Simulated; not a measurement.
# Gaps of armchair boron phosphide nanoribbons against width

Does the gap fall smoothly with the number N of dimer lines, or in families?

Set-up. Plane waves with PAW datasets, Fermi-Dirac smearing of 0.05 eV, hydrogen on the edges, 7 Å of vacuum, atoms and period relaxed under PBE; other functionals at the PBE geometry, HSE06 on a thin mesh without a band path.

Results:

```tsv
N	family	period (Å)	gap PBE (eV)	r2SCAN	HSE06
3	3p	5.63	1.46	1.68	2.04
4	3p+1	5.60	1.71	1.91	2.28
5	3p+2	5.60	1.06	-	-
6	3p	5.59	1.17	-	-
7	3p+1	5.58	1.36	-	-
8	3p+2	5.58	1.00	-	-
9	3p	5.58	1.06	-	-
10	3p+1	5.58	1.19	-	-
```

**Reading.** The PBE gap runs from 1.00 eV (N = 8) to 1.71 eV (N = 4). In the family 3p it goes from 1.46 eV at N = 3 to 1.06 eV at N = 9. In the family 3p+1 it goes from 1.71 eV at N = 4 to 1.19 eV at N = 10. In the family 3p+2 it goes from 1.06 eV at N = 5 to 1.00 eV at N = 8. The two unlike sites open a gap in the parent sheet, so no family closes; the order 3p+1 > 3p > 3p+2 of graphene ribbons shows in 2 of 2 complete triples. HSE06 widens the gap by a factor of 1.33 to 1.40.

**Limits.** These are Kohn-Sham gaps of free ribbons; quasiparticle gaps are larger as a rule. No spin and no spin-orbit coupling. Runs on some systems are kept out of this data set and are not in the table, so it may lack members of the series.

Wall times in the study that this comes from, which may hold more runs than are used here, on shared hosts:

| run | level | formula | atoms | k-mesh | cutoff | hardware | runs | wall time |
| --- | --- | --- | --- | --- | --- | --- | --- | --- |
| cell relaxation | PBE | various | 10 to 24 | 1×1×15 | 420 eV | 4 threads of Arm Neoverse V1 | 5 | 13 to 60 s each |
| SCF, transmission, bands and DOS | PBE | B3P3H4 | 10 | 1×1×15 | 420 eV | 4 threads of Arm Neoverse V1 | 1 | 2.2 min |
| SCF and bands | r2SCAN | B3P3H4 | 10 | 1×1×11 | 500 eV | 4 threads of Arm Neoverse V1 | 1 | 22 s |
| SCF | HSE06 | B3P3H4 | 10 | 1×1×6 | 420 eV | 4 threads of Arm Neoverse V1 | 1 | 13 s |
| cell relaxation | PBE | BPH | 12 | 1×1×15 | 420 eV | 8 threads of AMD EPYC 9R14 (Zen 4) | 1 | 8.3 s |
| SCF, transmission, bands and DOS | PBE | BPH | 12 | 1×1×15 | 420 eV | 8 threads of AMD EPYC 9R14 (Zen 4) | 1 | 1.9 min |
| SCF and bands | r2SCAN | BPH | 12 | 1×1×11 | 500 eV | 8 threads of AMD EPYC 9R14 (Zen 4) | 1 | 12 s |
| SCF | HSE06 | BPH | 12 | 1×1×6 | 420 eV | 8 threads of AMD EPYC 9R14 (Zen 4) | 1 | 17 s |
| SCF, bands and DOS | PBE | various | 14 to 24 | 1×1×15 | 420 eV | 4 threads of Arm Neoverse V1 | 4 | 35 s to 2.5 min each |
| cell relaxation | PBE | B3P3H2 | 16 | 1×1×15 | 420 eV | 4 threads of Intel Xeon Platinum 8488C (Sapphire Rapids) | 1 | 18 s |
| SCF, bands and DOS | PBE | B3P3H2 | 16 | 1×1×15 | 420 eV | 4 threads of Intel Xeon Platinum 8488C (Sapphire Rapids) | 1 | 28 s |
| cell relaxation | PBE | B2P2H | 20 | 1×1×15 | 420 eV | 4 threads of Arm Neoverse N1 | 1 | 75 s |
| SCF, bands and DOS | PBE | B2P2H | 20 | 1×1×15 | 420 eV | 4 threads of Arm Neoverse N1 | 1 | 2.7 min |

[Logs are printed without paths, hosts, clocks, repeated set-up lines and the standing remarks that a program may print on its own settings, such as how far it seeks lower states.]
